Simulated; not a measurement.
# Calculated records

## A ladder of settings on cubic perovskite-type CsPbBr3, size series (40 atoms)

The cell holds 40 atoms: 8 Cs, 8 Pb and 24 Br. Cell: a = 11.740 Å, b = 11.740 Å, c = 11.740 Å, α = 90.0°, β = 90.0°, γ = 90.0°. It derives from CsPbBr3 (cubic perovskite-type), repeated 2×2×2. cubic perovskite-type CsPbBr3 (cell 5.87, 5.87, 5.87, 90, 90, 90), 2 x 2 x 2 conventional cells; every coordinate displaced by a Gaussian of 0.08 A.

```yaml
method: Kohn-Sham DFT, PBE, PAW (set soft_2), plane waves (and 4 further levels or steps)
program: unnamed code
settings_of_one_run: cutoff 420 eV, 1×1×1 k-mesh, Gaussian occupations, smearing width 0.025 eV
cost: 7 runs, 8 min in all on 4 threads of Arm Neoverse N1, shared host (the runs of this entry)
notes: One k-point samples the zone, so gaps and level spacings can miss the band edges. The geometry was built by rule, was displaced at random and isn’t relaxed at this level: its force components are 0.41 eV/Å r.m.s. No spin–orbit coupling is included, so levels derived from the heavy atoms are approximate.
free_energy_per_atom: -5186.4883 eV/atom
density: 4.76 g/cm³
pressure: 3.102 GPa
r_m_s_force_component: 0.4106 eV/Å
spacing_of_highest_filled_and_lowest_empty_level: 1.478 eV
wall_time_of_the_7_dft_runs: 8 min
```

Tightening the reference moves its forces by 0.035 % with a cutoff of 600 eV, within the tolerance. No finished run tests a denser k-mesh on its own, so convergence there is open. Of the other numerical variants, cutoff 300 eV (0.62 %) stays within 1 % of the reference. Dispersion D4 (108 %) is in doubt, since the dispersion model switches parameters near this geometry. Among the changes of functional, dispersion, potentials or spin set against this reference that can be judged, functional r2SCAN (500 eV) moves the forces most, by 18 meV/Å r.m.s. (4.3 %). Left aside here: dispersion D4 (445 meV/Å).

[Logs are printed without paths, hosts, clocks, repeated set-up lines and the standing remarks that a program may print on its own settings, such as how far it seeks lower states.]

[Hosts, paths, dates, database ids (printed as entryN), source tags and the programs' standing remarks are cut or masked in the printed files.]
